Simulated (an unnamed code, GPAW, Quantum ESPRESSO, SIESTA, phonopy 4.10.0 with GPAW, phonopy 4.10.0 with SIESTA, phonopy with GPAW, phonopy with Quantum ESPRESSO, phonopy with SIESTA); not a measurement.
# Rb3SI (Pm-3m): modes at Γ in several programs, part 2 of 2

Aim: the zone-centre modes of Rb3SI (Pm-3m) from the forces on displaced atoms, in more than one program.

Quantum ESPRESSO 7.5; DFT PBE, plane waves, GBRV ultrasoft pseudopotentials (first level; the others are named where they enter).

So far, highest optical zone-centre mode (no LO-TO term) (cm⁻¹): step 5 (from forces to phonons, Quantum ESPRESSO PBE (own cell)) 174; step 8 (from forces to phonons, GPAW PBE (own cell)) 174.

The structure was built from a prototype and need not be the compound's stable phase.

**12. From forces to phonons, SIESTA PBE SZP (own cell)**

phonons.py reads:

```python
import numpy as np
import phonopy

ph = phonopy.load('phonopy_disp.yaml', produce_fc=False, is_nac=False)
f = np.load('forces.npy')
ph.forces = f - f.mean(axis=1, keepdims=True)
ph.produce_force_constants()
ph.symmetrize_force_constants()
ph.run_qpoints([[0, 0, 0]])
print('THz', np.round(ph.qpoints.frequencies[0], 3))
ph.set_irreps([0, 0, 0], degeneracy_tolerance=0.05)
ph.show_irreps()
```

Command:

```bash
python phonons.py
```

Worked out from the results:

- highest optical zone-centre mode (no LO-TO term): 189.8 cm⁻¹
- lowest optical zone-centre mode: -64.11 cm⁻¹

No LO-TO term; unit eigenvectors of the mass-weighted matrix. The modes at Γ (shares of kinetic energy by element, %) (negative means imaginary):

```csv
mode,frequency (cm⁻¹),symmetry,I %,S %,Rb %
1,-64.1,T2u,0,0,100
2,-64.1,T2u,0,0,100
3,-64.1,T2u,0,0,100
4,-29.0,T1u,61,0,39
5,-29.0,T1u,61,0,39
6,-29.0,T1u,61,0,39
7,0.0,T1u,31,8,62
8,0.0,T1u,31,8,62
9,0.0,T1u,31,8,62
10,65.4,T1u,8,20,72
11,65.4,T1u,8,20,72
12,65.4,T1u,8,20,72
13,189.8,T1u,0,72,28
14,189.8,T1u,0,72,28
15,189.8,T1u,0,72,28
```

Displacements in mode 2 (-64.1 cm⁻¹), the largest set to 1:
```
I1   0.00  0.00  0.00
S2   0.00  0.00  0.00
Rb3  0.03  0.13  0.00
Rb4 -0.03  0.00 -1.00
Rb5  0.00 -0.13  1.00
```

Displacements in mode 4 (-29.0 cm⁻¹), the largest set to 1:
```
I1  -0.24 -0.31  1.00
S2   0.01  0.01 -0.02
Rb3  0.17  0.21 -0.12
Rb4  0.17  0.04 -0.68
Rb5  0.03  0.21 -0.68
```

The highest optical mode goes from 174 cm⁻¹ in the first level to 190 cm⁻¹, in a cell 8.4 % larger.

**13. Side by side: Quantum ESPRESSO PBE GBRV ultrasoft 40 (own cell) and SIESTA PBE SZP (own cell)**

Worked out from the results:

```
root-mean-square difference : 27.45 cm⁻¹
largest difference          : 52.31 cm⁻¹
```

Optical modes, paired by symmetry label. Frequencies side by side, by row:

```csv
q (reciprocal lattice),mode,Quantum ESPRESSO PBE GBRV ultrasoft 40 (own cell) (cm⁻¹),SIESTA PBE SZP (own cell) (cm⁻¹)
0 0 0,1,-25.47,-29.03
0 0 0,2,-25.47,-29.03
0 0 0,3,-25.47,-29.03
0 0 0,4,-11.8,-64.11
0 0 0,5,-11.8,-64.11
0 0 0,6,-11.8,-64.11
0 0 0,10,61.61,65.44
0 0 0,11,61.61,65.44
0 0 0,12,61.61,65.44
0 0 0,13,174,189.8
0 0 0,14,174,189.8
0 0 0,15,174,189.8
```

The largest difference on the solved modes is 52.3 cm⁻¹, 30 % of the first level's highest frequency, on a mode that goes from 12i to 64i cm⁻¹.

**14. Forces on displaced atoms, GPAW PBE szp(dzp)**

Atomic orbitals (szp(dzp)) on a grid make a smaller and less complete basis than plane waves.

This step: DFT PBE, scalar-relativistic, numerical atomic orbitals (szp(dzp)), GPAW PAW setups (GPAW 26.7.0).

forces.py reads:

```python
import os
import numpy as np
from ase.io import read, write
from gpaw import GPAW, FermiDirac
from glob import glob
from ase.parallel import parprint, world

def calculator(label):
    return GPAW(mode='lcao', basis='szp(dzp)', h=0.14, xc='PBE', kpts={'size': (4, 4, 4), 'gamma': True},
                occupations=FermiDirac(0.01), convergence={'density': 1e-7}, maxiter=200, txt=label + '.txt')

forces = []
for name in sorted(glob('POSCAR-*')):
    atoms = read(name, format='vasp')
    atoms.calc = calculator(name.replace('POSCAR', 'disp'))
    forces.append(atoms.get_forces())
    parprint(name, 'energy', round(atoms.get_potential_energy(), 6), 'eV  largest force', round(float(abs(forces[-1]).max()), 5), 'eV/A', flush=True)
if world.rank == 0:
    np.save('forces.npy', np.array(forces))
```

POSCAR reads:

```
I  S  Rb
 1.0000000000000000
     6.3431790999999977    0.0000000000000000    0.0000000000000000
     0.0000000000000000    6.3431790999999977    0.0000000000000000
     0.0000000000000000    0.0000000000000000    6.3431790999999977
 I   S   Rb 
   1   1   3
Direct
  0.0000000000000000  0.0000000000000000  0.0000000000000000
  0.5000000000000000  0.5000000000000000  0.5000000000000000
  0.5000000000000000  0.5000000000000000  0.0000000000000000
  0.5000000000000000  0.0000000000000000  0.5000000000000000
  0.0000000000000000  0.5000000000000000  0.5000000000000000
```

displace.py reads:

```python
import phonopy
from phonopy.interface.calculator import read_crystal_structure, write_supercells_with_displacements

cell, info = read_crystal_structure('POSCAR', interface_mode='vasp')
ph = phonopy.Phonopy(cell, supercell_matrix=[1, 1, 1], primitive_matrix='P')
ph.generate_displacements(distance=0.02)
write_supercells_with_displacements('vasp', ph.supercell, ph.supercells_with_displacements)
ph.save('phonopy_disp.yaml')
print(len(ph.supercells_with_displacements), 'displaced supercells of', len(ph.supercell), 'atoms')
```

Command:

```bash
python displace.py
mpirun -n 2 gpaw python forces.py
```

Hardware: 2 MPI ranks of Arm Neoverse V1, shared host.

Worked out from the results:

* net force left over, by displaced cell: 0.00192, 0.02266, 0.0035 eV/Å

The largest force components lie between 0.0054 and 0.11 eV/Å. The forces don't sum to zero: up to 0.023 eV/Å is left over, a ripple of the grid that the frequencies inherit.

**15. Force constants by phonopy, GPAW PBE szp(dzp)**

phonons.py is that of step 12.

Command:

```bash
python phonons.py
```

Numbers from this step:

| Property | Result |
| --- | --- |
| highest optical zone-centre mode (no LO-TO term) | 233.2 cm⁻¹ |
| lowest optical zone-centre mode | -97.12 cm⁻¹ |

No LO-TO term; unit eigenvectors of the mass-weighted matrix. Modes at Γ, with each element's share of the kinetic energy (negative means imaginary):

```
mode  frequency (cm⁻¹)  symmetry  I %  S %  Rb %
   1             -97.1       T2u    0    0   100
   2             -97.1       T2u    0    0   100
   3             -97.1       T2u    0    0   100
   4               0.0       T1u   31    8    62
   5               0.0       T1u   31    8    62
   6               0.0       T1u   31    8    62
   7              11.1       T1u   60    0    40
   8              11.1       T1u   60    0    40
   9              11.1       T1u   60    0    40
  10              72.5       T1u    9   17    74
  11              72.5       T1u    9   17    74
  12              72.5       T1u    9   17    74
  13             233.2       T1u    0   75    25
  14             233.2       T1u    0   75    25
  15             233.2       T1u    0   75    25
```

Displacements in mode 1 (-97.1 cm⁻¹), the largest set to 1:
```
I1   0.00  0.00  0.00
S2   0.00  0.00  0.00
Rb3 -0.74 -0.24  0.00
Rb4  0.74  0.00  1.00
Rb5  0.00  0.24 -1.00
```

Displacements in mode 12 (72.5 cm⁻¹), the largest set to 1:
```
I1   0.12 -0.11 -0.33
S2  -0.34  0.30  0.91
Rb3  0.16 -0.14  1.00
Rb4  0.16  0.33 -0.42
Rb5 -0.37 -0.14 -0.42
```

The highest optical mode goes from 174 cm⁻¹ in the first level to 233 cm⁻¹ in the same cell.

**16. Side by side: Quantum ESPRESSO PBE GBRV ultrasoft 40 (own cell) and GPAW PBE szp(dzp)**

Worked out from the results:

```
root-mean-square difference : 55.3 cm⁻¹
largest difference          : 85.32 cm⁻¹
```

Optical modes, paired by symmetry label. Frequencies side by side, by row:

```
q (reciprocal lattice)  mode  Quantum ESPRESSO PBE GBRV ultrasoft 40 (own cell) (cm⁻¹)  GPAW PBE szp(dzp) (cm⁻¹)
                 0 0 0     1                                                    -25.47                     11.05
                 0 0 0     2                                                    -25.47                     11.05
                 0 0 0     3                                                    -25.47                     11.05
                 0 0 0     4                                                     -11.8                    -97.12
                 0 0 0     5                                                     -11.8                    -97.12
                 0 0 0     6                                                     -11.8                    -97.12
                 0 0 0    10                                                     61.61                     72.47
                 0 0 0    11                                                     61.61                     72.47
                 0 0 0    12                                                     61.61                     72.47
                 0 0 0    13                                                       174                     233.2
                 0 0 0    14                                                       174                     233.2
                 0 0 0    15                                                       174                     233.2
```

The largest difference on the solved modes is 85.3 cm⁻¹, 49 % of the first level's highest frequency, on a mode that goes from 12i to 97i cm⁻¹.

**17. All levels side by side**

Results are set side by side.

Optical modes at the zone centre, no LO-TO term. Levels:

```
                                            level  volume (Å³/atom)  highest (cm⁻¹)  median (cm⁻¹)  lowest optical (cm⁻¹)  imaginary modes
Quantum ESPRESSO PBE GBRV ultrasoft 40 (own cell)             51.05             174           24.9                  -25.5                6
                          GPAW PBE 500 (own cell)             51.09           173.6           24.2                  -24.5                6
                        SIESTA PBE SZP (own cell)             55.34           189.8           18.2                  -64.1                6
                                GPAW PBE szp(dzp)             51.05           233.2           41.8                  -97.1                3
```

The highest mode spans 173.6 to 233.2 cm⁻¹ over the rows.

**18. Summary of results**

```json
{
  "space group after relaxation": "Pm-3m",
  "highest and lowest optical mode, Quantum ESPRESSO PBE GBRV ultrasoft 40 (own cell)": "174 and -26 cm⁻¹",
  "highest and lowest optical mode, GPAW PBE 500 (own cell)": "174 and -24 cm⁻¹",
  "highest and lowest optical mode, SIESTA PBE SZP (own cell)": "190 and -64 cm⁻¹",
  "highest and lowest optical mode, GPAW PBE szp(dzp)": "233 and -97 cm⁻¹",
  "highest optical zone-centre mode (no LO-TO term) (first level)": "174.0 cm⁻¹"
}
```

In words: With Quantum ESPRESSO PBE the optical modes of Rb3SI at the zone centre run from 25i to 174 cm⁻¹, so the structure is a saddle point at this level. Without the LO-TO term the highest polar mode is the transverse one. In the first level's cell, GPAW PBE szp(dzp) misses Quantum ESPRESSO PBE GBRV ultrasoft 40 by 32 % of its highest frequency (root mean square). Each in its own relaxed cell, GPAW PBE 500 misses Quantum ESPRESSO PBE GBRV ultrasoft 40 by 0.44 %, and SIESTA PBE SZP, the farthest, misses it by 16 % of its highest frequency (root mean square). Of the further levels GPAW PBE 500 (own cell) and SIESTA PBE SZP (own cell) stand closest, 16 % apart by the same measure. Imaginary modes count as negative numbers here; near zero a small change of the force constants moves a frequency far, so these shares overstate differences in soft modes and another measure could rank the levels otherwise. The forces of GPAW PBE szp(dzp) don't sum to zero, a ripple of the grid, which takes part in the differences above. Where modes are paired by rank, a crossing of modes can hide larger changes than these shares show. Every level has imaginary modes at the zone centre, so this structure is a saddle point. No LO-TO term was added to the displaced-cell results, so polar modes near Γ lack their splitting. These are harmonic frequencies at zero temperature: anharmonic shifts and linewidths and thermal expansion are left out. Spin-orbit coupling is left out, which can matter for the heavy elements here. The structure is a hypothetical one, built on a prototype.

[Host names and launcher messages were left out of these logs when they were recorded.]

[Logs are printed without paths, hosts, clocks, repeated set-up lines and the standing remarks that a program may print on its own settings, such as how far it seeks lower states.]

[Hosts, paths, dates, database ids (printed as entryN), source tags and the programs' standing remarks are cut or masked in the printed files.]
